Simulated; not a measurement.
# Li on Al(110): change of the work function, part 2 of 5

Wanted: Δφ(θ) for Li/Al(110), starting from the top site.

Plane-wave DFT, PBE, built-in PAW.

So far, work function, upper face (eV): step 2 (the clean slab) 3.99.

### Step 3. The covered slab, k-mesh 3×4×1, coverage 0.111 ML

System of this step: Li/Al(110). The cell holds 46 atoms: 45 Al and 1 Li. Its edges and angles: a = 12.150 Å, b = 8.591 Å, c = 26.249 Å, α = 90.0°, β = 90.0°, γ = 90.0°. Vacuum lies along c.

The clean slab as it ended is repeated in the plane and the adsorbate is set on one face; the cell's size fixes the coverage, and the k-mesh shrinks with it to keep the sampling density about even. Adsorbate and upper layers relax, since the dipole depends on the height.

Contents of input.yaml:

```yaml
crystal:
  lattice:
    - [12.15, 0.0, 0.0]
    - [0.0, 8.5913473914, 0.0]
    - [0.0, 0.0, 26.2490817459]
  atoms:
    - { symbol: Al, position: [0.0, 0.0, 0.3428691368] }
    - { symbol: Al, position: [0.1666666667, 0.1666666667, 0.3974192824] }
    - { symbol: Al, position: [0.0, 0.0, 0.4508543951] }
    - { symbol: Al, position: [0.1666666667, 0.1666666667, 0.5070859147] }
    - { symbol: Al, position: [0.0, 0.0, 0.557527379] }
    - { symbol: Al, position: [0.0, 0.3333333333, 0.3428691368] }
    - { symbol: Al, position: [0.1666666667, 0.5, 0.3974192824] }
    - { symbol: Al, position: [0.0, 0.3333333333, 0.4508543951] }
    - { symbol: Al, position: [0.1666666667, 0.5, 0.5070859147] }
    - { symbol: Al, position: [0.0, 0.3333333333, 0.557527379] }
    - { symbol: Al, position: [0.0, 0.6666666667, 0.3428691368] }
    - { symbol: Al, position: [0.1666666667, 0.8333333333, 0.3974192824] }
    - { symbol: Al, position: [0.0, 0.6666666667, 0.4508543951] }
    - { symbol: Al, position: [0.1666666667, 0.8333333333, 0.5070859147] }
    - { symbol: Al, position: [0.0, 0.6666666667, 0.557527379] }
    - { symbol: Al, position: [0.3333333333, 0.0, 0.3428691368] }
    - { symbol: Al, position: [0.5, 0.1666666667, 0.3974192824] }
    - { symbol: Al, position: [0.3333333333, 0.0, 0.4508543951] }
    - { symbol: Al, position: [0.5, 0.1666666667, 0.5070859147] }
    - { symbol: Al, position: [0.3333333333, 0.0, 0.557527379] }
    - { symbol: Al, position: [0.3333333333, 0.3333333333, 0.3428691368] }
    - { symbol: Al, position: [0.5, 0.5, 0.3974192824] }
    - { symbol: Al, position: [0.3333333333, 0.3333333333, 0.4508543951] }
    - { symbol: Al, position: [0.5, 0.5, 0.5070859147] }
    - { symbol: Al, position: [0.3333333333, 0.3333333333, 0.557527379] }
    - { symbol: Al, position: [0.3333333333, 0.6666666667, 0.3428691368] }
    - { symbol: Al, position: [0.5, 0.8333333333, 0.3974192824] }
    - { symbol: Al, position: [0.3333333333, 0.6666666667, 0.4508543951] }
    - { symbol: Al, position: [0.5, 0.8333333333, 0.5070859147] }
    - { symbol: Al, position: [0.3333333333, 0.6666666667, 0.557527379] }
    - { symbol: Al, position: [0.6666666667, 0.0, 0.3428691368] }
    - { symbol: Al, position: [0.8333333333, 0.1666666667, 0.3974192824] }
    - { symbol: Al, position: [0.6666666667, 0.0, 0.4508543951] }
    - { symbol: Al, position: [0.8333333333, 0.1666666667, 0.5070859147] }
    - { symbol: Al, position: [0.6666666667, 0.0, 0.557527379] }
    - { symbol: Al, position: [0.6666666667, 0.3333333333, 0.3428691368] }
    - { symbol: Al, position: [0.8333333333, 0.5, 0.3974192824] }
    - { symbol: Al, position: [0.6666666667, 0.3333333333, 0.4508543951] }
    - { symbol: Al, position: [0.8333333333, 0.5, 0.5070859147] }
    - { symbol: Al, position: [0.6666666667, 0.3333333333, 0.557527379] }
    - { symbol: Al, position: [0.6666666667, 0.6666666667, 0.3428691368] }
    - { symbol: Al, position: [0.8333333333, 0.8333333333, 0.3974192824] }
    - { symbol: Al, position: [0.6666666667, 0.6666666667, 0.4508543951] }
    - { symbol: Al, position: [0.8333333333, 0.8333333333, 0.5070859147] }
    - { symbol: Al, position: [0.6666666667, 0.6666666667, 0.557527379] }
    - { symbol: Li, position: [0.0, 0.0, 0.6571308632] }
kpoints:
  mp_grid: { grid: [3, 4, 1] }
hamiltonian:
  xc: pbe
scf:
  occupations: { method: fermi_dirac, width: 0.1 }
  convergence: { dr2_threshold: 1.0e-08 }
efield:
  axis: 3
  dipole_correction: true
  ramp_position: 0.97
  ramp_width: 0.06
relax:
  f_tol: 0.02
  max_steps: 60
  constraints:
    - { sites: [0, 1, 5, 6, 10, 11, 15, 16, 20, 21, 25, 26, 30, 31, 35, 36, 40, 41] }
output:
  bader: true
  write_potential: true
  write_density: true
  volumetric_format: npy
```

Launch:

```sh
dft run input.yaml --threads 4 --pin off --max-ram 6144MiB --backend cpu --events-out ev --progress --plain --runs-dir out
```

Numbers of over 12 decimals in the logs are rounded to 6 here.

The log of the run:

```text
[...]
Crystal: 46 atoms, lattice volume = 2740.007 Å³
Basis set: ecut = 420 eV, 53651 PW (Γ), exchange–correlation on 180×120×360 points (8 copies of the dense FFT grid, shifted against one another)
Bands: 115, of which v1, the nominal top of the filled ones, is band 69 counted from 1 (68 counted from 0)
Symmetry: 4 space group operations
[...]
k-points: 6 of 12
[...]
SCF iter   1: F=—  HF=-24379.651934 eV  |F-HF|=—  |Δ(HF+E_count)|=         —  Δρ=1.43e-3  dr2=5.96e-1  ethr=1.77e-3  p=0.595 e·Å  D=3.93e-2 V/Å  ΔV_dip=-1.03 eV  dr2_dipole=3.11e-4  V_vac-E_F(+/−)=2.95/3.98 eV  ⟨swp⟩=19.3  Hψ=4972  notcnv=0  defer=12
[...]
SCF iter   9: F=-24379.611820 eV  HF=-24379.611820 eV  |F-HF|=3.69e-9  |Δ(HF+E_count)|=   3.72e-8  Δρ=1.07e-7  dr2=9.30e-10  ethr=7.25e-12  p=0.738 e·Å  D=4.88e-2 V/Å  ΔV_dip=-1.28 eV  dr2_dipole=1.59e-11  V_vac-E_F(+/−)=2.70/3.98 eV  ⟨swp⟩=10.2  Hψ=4422  notcnv=0
SCF 1 converged in 9 iterations: F = -24379.611820 eV  dr2 = 9.30e-10
[...]
relax step   1: F+E_penalty+E_count = -24379.61182001 eV  Δ(F+E_penalty+E_count) = +0.000e0 eV  max|allowed force component| = 1.788e-1 eV/Å  Δτ_max = 0.0000 Å  (9 SCF iters, accepted)
[...]
SCF iter   8: F=-24379.658758 eV  HF=-24379.658758 eV  |F-HF|=1.21e-8  |Δ(HF+E_count)|=   1.07e-7  Δρ=1.82e-7  dr2=2.94e-9  ethr=7.25e-12  p=0.698 e·Å  D=4.61e-2 V/Å  ΔV_dip=-1.21 eV  dr2_dipole=1.05e-10  V_vac-E_F(+/−)=2.77/3.98 eV  ⟨swp⟩=10.8  Hψ=4524  notcnv=0
SCF 2 converged in 8 iterations: F = -24379.658758 eV  dr2 = 2.94e-9
relax step   2: F+E_penalty+E_count = -24379.65875827 eV  Δ(F+E_penalty+E_count) = -4.694e-2 eV  max|allowed force component| = 4.921e-2 eV/Å  Δτ_max = 0.1949 Å  (8 SCF iters, accepted)
SCF iter   1: F=—  HF=-24379.662013 eV  |F-HF|=—  |Δ(HF+E_count)|=         —  Δρ=2.25e-4  dr2=4.58e-3  ethr=6.76e-5  p=0.698 e·Å  D=4.61e-2 V/Å  ΔV_dip=-1.21 eV  dr2_dipole=3.21e-4  V_vac-E_F(+/−)=2.77/3.98 eV  ⟨swp⟩=2.0  Hψ=1432  notcnv=0  defer=13
[...]
SCF iter   7: F=-24379.662763 eV  HF=-24379.662763 eV  |F-HF|=8.48e-9  |Δ(HF+E_count)|=   4.09e-8  Δρ=1.36e-7  dr2=1.86e-9  ethr=7.25e-12  p=0.681 e·Å  D=4.50e-2 V/Å  ΔV_dip=-1.18 eV  dr2_dipole=7.69e-11  V_vac-E_F(+/−)=2.80/3.98 eV  ⟨swp⟩=11.0  Hψ=4408  notcnv=0
SCF 3 converged in 7 iterations: F = -24379.662763 eV  dr2 = 1.86e-9
relax step   3: F+E_penalty+E_count = -24379.66276349 eV  Δ(F+E_penalty+E_count) = -4.005e-3 eV  max|allowed force component| = 2.637e-2 eV/Å  Δτ_max = 0.0378 Å  (7 SCF iters, accepted)
SCF iter   1: F=—  HF=-24379.662247 eV  |F-HF|=—  |Δ(HF+E_count)|=         —  Δρ=9.20e-5  dr2=6.28e-4  ethr=5.05e-6  p=0.681 e·Å  D=4.50e-2 V/Å  ΔV_dip=-1.18 eV  dr2_dipole=3.25e-5  V_vac-E_F(+/−)=2.80/3.98 eV  ⟨swp⟩=2.3  Hψ=1455  notcnv=0  defer=16
[...]
SCF iter   6: F=-24379.663185 eV  HF=-24379.663185 eV  |F-HF|=9.99e-9  |Δ(HF+E_count)|=   5.66e-8  Δρ=1.47e-7  dr2=1.83e-9  ethr=7.25e-12  p=0.677 e·Å  D=4.47e-2 V/Å  ΔV_dip=-1.17 eV  dr2_dipole=1.12e-10  V_vac-E_F(+/−)=2.80/3.98 eV  ⟨swp⟩=10.5  Hψ=4316  notcnv=0
SCF 4 converged in 6 iterations: F = -24379.663185 eV  dr2 = 1.83e-9
relax step   4: F+E_penalty+E_count = -24379.66318533 eV  Δ(F+E_penalty+E_count) = -4.218e-4 eV  max|allowed force component| = 1.315e-2 eV/Å  Δτ_max = 0.0117 Å  (6 SCF iters, accepted)
NSCF: frozen V_eff on 6 k-points
[...]
SCF converged after 6 iterations
Free energy (F): -24379.663185 eV
[...]
Internal energy: -24379.010431 eV  (E = F + TS)
E sigma→0 (E₀):  -24379.336808 eV
Entropy (-TS):   -0.652755 eV (-14.190 meV/atom)
Fermi energy:    -0.238510 eV
Dipole field:    D = 0.044684 V/Å  (p = 0.676621 e·Å, saw-weighted, corrected)
Work function:   Φ+ = 2.8049 eV   Φ− = 3.9778 eV
[...]
--- Forces (eV/Å), atoms counted from 1 ---
  atom   1  Al     0.00000000     0.00000000     0.07776091
  atom   2  Al    -0.01752718     0.02036369    -0.21108358
  atom   3  Al     0.00000000     0.00000000    -0.01315264
  atom   4  Al    -0.00359659    -0.00340025    -0.00051183
  atom   5  Al     0.00000000     0.00000000     0.00314915
  atom   6  Al     0.00000000    -0.01057298     0.18974277
  atom   7  Al    -0.02442280     0.00000000    -0.19469928
  atom   8  Al     0.00000000     0.00294341     0.00017943
  atom   9  Al     0.00171890     0.00000000     0.00341805
  atom  10  Al     0.00000000    -0.00014908     0.00484539
  atom  11  Al     0.00000000     0.01057298     0.18974277
  atom  12  Al    -0.01752718    -0.02036369    -0.21108358
  atom  13  Al     0.00000000    -0.00294341     0.00017943
  atom  14  Al    -0.00359659     0.00340025    -0.00051183
  atom  15  Al     0.00000000     0.00014908     0.00484539
  atom  16  Al    -0.00705890     0.00000000     0.22905817
  atom  17  Al     0.00000000     0.00392225    -0.17973182
  atom  18  Al    -0.00006801     0.00000000     0.00029920
  atom  19  Al     0.00000000    -0.00097989    -0.00092779
  atom  20  Al     0.00102370     0.00000000    -0.00064577
  atom  21  Al     0.00480140     0.00280581     0.22173401
  atom  22  Al     0.00000000     0.00000000    -0.21373400
  atom  23  Al    -0.00145111    -0.00070231    -0.00014835
  atom  24  Al     0.00000000     0.00000000     0.00090918
  atom  25  Al    -0.00058964    -0.00156139     0.00008892
  atom  26  Al     0.00480140    -0.00280581     0.22173401
  atom  27  Al     0.00000000    -0.00392225    -0.17973182
  atom  28  Al    -0.00145111     0.00070231    -0.00014835
  atom  29  Al     0.00000000     0.00097989    -0.00092779
  atom  30  Al    -0.00058964     0.00156139     0.00008892
  atom  31  Al     0.00705890     0.00000000     0.22905817
  atom  32  Al     0.01752718     0.02036369    -0.21108358
  atom  33  Al     0.00006801     0.00000000     0.00029920
  atom  34  Al     0.00359659    -0.00340025    -0.00051183
  atom  35  Al    -0.00102370     0.00000000    -0.00064577
  atom  36  Al    -0.00480140     0.00280581     0.22173401
  atom  37  Al     0.02442280     0.00000000    -0.19469928
  atom  38  Al     0.00145111    -0.00070231    -0.00014835
  atom  39  Al    -0.00171890     0.00000000     0.00341805
  atom  40  Al     0.00058964    -0.00156139     0.00008892
  atom  41  Al    -0.00480140    -0.00280581     0.22173401
  atom  42  Al     0.01752718    -0.02036369    -0.21108358
  atom  43  Al     0.00145111     0.00070231    -0.00014835
  atom  44  Al     0.00359659     0.00340025    -0.00051183
  atom  45  Al     0.00058964     0.00156139     0.00008892
  atom  46  Li     0.00000000     0.00000000     0.00170119
  max |Σ_I F_I| component: 2.72e-5 eV/Å
--- Band table (eV; the first three rows and the last of 6) ---
  k-point 0: bands = [... 65 lower, -0.6859, -0.6843, -0.6698, -0.6678, -0.2536, -0.2326, -0.1988, -0.1945, ... 42 higher]
  k-point 1: bands = [... 65 lower, -0.5424, -0.1729, -0.1694, -0.1394, -0.0463, 0.0203, 0.1189, 0.1490, ... 42 higher]
  k-point 2: bands = [... 65 lower, -0.7014, -0.6238, -0.6123, -0.6017, -0.4544, -0.4420, 0.2458, 0.3376, ... 42 higher]
  k-point 5: bands = [... 65 lower, -0.6238, -0.1448, 0.0931, 0.1718, 0.2027, 0.2858, 0.3355, 0.3601, ... 42 higher]
--- Relaxed structure (4 steps of the walk, 4 accepted, 0 SCFs on fresh bases) ---
  F+E_penalty+E_count = -24379.66318533 eV   max|allowed force component| = 1.315e-2 eV/Å
  atoms:
    - { symbol: Al, position: [0.0, 0.0, 0.342869] }
    - { symbol: Al, position: [0.1666666667, 0.166667, 0.3974192824] }
    - { symbol: Al, position: [0.0, 0.0, 0.448608] }
    - { symbol: Al, position: [0.166880, 0.168580, 0.505007] }
    - { symbol: Al, position: [0.0, 0.0, 0.551113] }
    - { symbol: Al, position: [0.0, 0.3333333333, 0.342869] }
    - { symbol: Al, position: [0.1666666667, 0.5, 0.3974192824] }
    - { symbol: Al, position: [0, 0.333820, 0.450358] }
    - { symbol: Al, position: [0.165501, 0.5, 0.505880] }
    - { symbol: Al, position: [0, 0.332689, 0.557550] }
    - { symbol: Al, position: [0.0, 0.6666666667, 0.342869] }
    - { symbol: Al, position: [0.1666666667, 0.8333333333, 0.3974192824] }
    - { symbol: Al, position: [0, 0.666180, 0.450358] }
    - { symbol: Al, position: [0.166880, 0.831420, 0.505007] }
    - { symbol: Al, position: [0, 0.667311, 0.557550] }
    - { symbol: Al, position: [0.333333, 0.0, 0.342869] }
    - { symbol: Al, position: [0.5, 0.166667, 0.3974192824] }
    - { symbol: Al, position: [0.333780, 0.0, 0.450327] }
    - { symbol: Al, position: [0.5, 0.166506, 0.506385] }
    - { symbol: Al, position: [0.331101, 0.0, 0.556086] }
    - { symbol: Al, position: [0.333333, 0.3333333333, 0.342869] }
    - { symbol: Al, position: [0.5, 0.5, 0.3974192824] }
    - { symbol: Al, position: [0.333866, 0.333996, 0.450224] }
    - { symbol: Al, position: [0.5, 0.5, 0.506051] }
    - { symbol: Al, position: [0.332419, 0.333803, 0.555942] }
    - { symbol: Al, position: [0.333333, 0.6666666667, 0.342869] }
    - { symbol: Al, position: [0.5, 0.8333333333, 0.3974192824] }
    - { symbol: Al, position: [0.333866, 0.666004, 0.450224] }
    - { symbol: Al, position: [0.5, 0.833494, 0.506385] }
    - { symbol: Al, position: [0.332419, 0.666197, 0.555942] }
    - { symbol: Al, position: [0.6666666667, 0.0, 0.342869] }
    - { symbol: Al, position: [0.833333, 0.166667, 0.3974192824] }
    - { symbol: Al, position: [0.666220, 0.0, 0.450327] }
    - { symbol: Al, position: [0.833120, 0.168580, 0.505007] }
    - { symbol: Al, position: [0.668899, 0.0, 0.556086] }
    - { symbol: Al, position: [0.6666666667, 0.3333333333, 0.342869] }
    - { symbol: Al, position: [0.833333, 0.5, 0.3974192824] }
    - { symbol: Al, position: [0.666134, 0.333996, 0.450224] }
    - { symbol: Al, position: [0.834499, 0.5, 0.505880] }
    - { symbol: Al, position: [0.667581, 0.333803, 0.555942] }
    - { symbol: Al, position: [0.6666666667, 0.6666666667, 0.342869] }
    - { symbol: Al, position: [0.833333, 0.8333333333, 0.3974192824] }
    - { symbol: Al, position: [0.666134, 0.666004, 0.450224] }
    - { symbol: Al, position: [0.833120, 0.831420, 0.505007] }
    - { symbol: Al, position: [0.667581, 0.666197, 0.555942] }
    - { symbol: Li, position: [0.0, 0.0, 0.647924] }
--- Bader charges: 46 sites ---
  site symbol  charge [e]  shift [e]
     0     Al      0.0525     0.0003
     1     Al     -0.0301     0.0000
     2     Al     -0.0168     0.0007
     3     Al      0.0061     0.0001
     4     Al     -0.5208     0.0006
     5     Al      0.0509     0.0001
     6     Al     -0.0333     0.0000
     7     Al     -0.0468     0.0002
     8     Al      0.0145     0.0000
     9     Al     -0.0500     0.0001
    10     Al      0.0509     0.0001
    11     Al     -0.0302     0.0000
    12     Al     -0.0468     0.0002
    13     Al      0.0061     0.0001
    14     Al     -0.0500     0.0001
    15     Al      0.0634     0.0001
    16     Al     -0.0336     0.0000
    17     Al     -0.0685     0.0004
    18     Al      0.0250     0.0000
    19     Al     -0.0206     0.0003
    20     Al      0.0609     0.0001
    21     Al     -0.0361     0.0000
    22     Al     -0.0692     0.0004
    23     Al      0.0276     0.0000
    24     Al     -0.0067     0.0002
    25     Al      0.0609     0.0001
    26     Al     -0.0336     0.0000
    27     Al     -0.0692     0.0004
    28     Al      0.0250     0.0000
    29     Al     -0.0066     0.0002
    30     Al      0.0634     0.0001
    31     Al     -0.0302     0.0000
    32     Al     -0.0685     0.0004
    33     Al      0.0061     0.0001
    34     Al     -0.0205     0.0003
    35     Al      0.0609     0.0001
    36     Al     -0.0333     0.0000
    37     Al     -0.0693     0.0004
    38     Al      0.0145     0.0000
    39     Al     -0.0067     0.0002
    40     Al      0.0609     0.0001
    41     Al     -0.0301     0.0000
    42     Al     -0.0693     0.0004
    43     Al      0.0061     0.0001
    44     Al     -0.0067     0.0002
    45     Li      0.8477     0.0003
  estimated error of the sums over rays = 4.6e-4 e
```

The job ended after 5 min (4 threads of Intel Xeon 6975P-C (Granite Rapids), shared host; peak memory 4.9 GiB; 19 min of CPU time).

The steps of the relaxation:

```
step  energy less that of the first step (eV)  largest force component (eV/Å)
   1                                   0.0000                          0.1788
   2                                  -0.0469                          0.0492
   3                                  -0.0509                          0.0264
   4                                  -0.0514                          0.0132
```

The run keeps the 4 symmetry operations that it works with, so distortions that break them were not tested.

The atoms that moved most (Å):

```
atom      dx      dy      dz  length
Li46   0.000   0.000  -0.242   0.242
 Al5   0.000   0.000  -0.168   0.168
 Al3   0.000   0.000  -0.059   0.059
Al34  -0.003   0.016  -0.055   0.057
 Al4   0.003   0.016  -0.055   0.057
Al44  -0.003  -0.016  -0.055   0.057
Al14   0.003  -0.016  -0.055   0.057
Al20  -0.027   0.000  -0.038   0.047
```

Numbers from this step:

| Item | Value |
| --- | --- |
| energy at zero smearing | -24379.3368 eV |
| work function, upper face | 2.805 eV |
| work function, lower face | 3.978 eV |
| dipole along the normal | 0.6766 e·Å |
| step between the vacuum levels | -1.173 eV |

Running mean over 1.432 Å of the planar mean; the ramp of the sawtooth is left out. Electron's electrostatic potential energy less the Fermi level against z:

z (Å), electron's electrostatic potential energy less the Fermi level (eV) and a bar from the least value:
```
      3.5       3.98 ##############################
      4.0       3.98 ##############################
      4.5       3.98 ##############################
      5.0       3.97 ##############################
      5.5       3.97 ##############################
      6.0       3.94 ##############################
      6.5       3.86 ##############################
      7.0       3.58 #############################
      7.5       2.69 ##########################
      8.0       0.68 ###################
      8.5      -1.63 ###########
      9.0      -3.59 #####
      9.5      -4.41 ##
     10.0      -4.62 #
     10.5      -4.77 #
     11.0      -4.83 #
     11.5      -4.81 #
     12.0      -4.65 #
     12.5      -4.58 #
     13.0      -4.70 #
     13.5      -4.99 
     14.0      -4.93 
     14.5      -4.20 ###
     15.0      -2.14 ##########
     15.5       0.18 #################
     16.0       2.08 ########################
     16.5       2.74 ##########################
     17.0       2.71 ##########################
     17.5       2.67 ##########################
     18.0       2.73 ##########################
     18.5       2.78 ##########################
     19.0       2.79 ##########################
     19.5       2.80 ##########################
     20.0       2.80 ##########################
     20.5       2.80 ##########################
     21.0       2.80 ##########################
     21.5       2.80 ##########################
     22.0       2.80 ##########################
     22.5       2.80 ##########################
     23.0       2.80 ##########################
```

The relaxation took 4 steps and lowered the energy by 0.051 eV; the largest force on the free atoms ends at 0.013 eV/Å.

The covered face has 2.80 eV, -1.19 eV against the clean one; the bare back face has moved by -0.01 eV, a measure of how thin the slab is.

(Part 2 of 5 ends here.)

[Logs are printed without paths, hosts, clocks, repeated set-up lines and the standing remarks that a program may print on its own settings, such as how far it seeks lower states.]

[Hosts, paths, dates, database ids (printed as entryN), source tags and the programs' standing remarks are cut or masked in the printed files.]

[Maps of the electrostatic potential energy from the program leave out the sawtooth potential of an applied field or a dipole correction, so their vacuum need not be flat; planar profiles and work functions include it.]
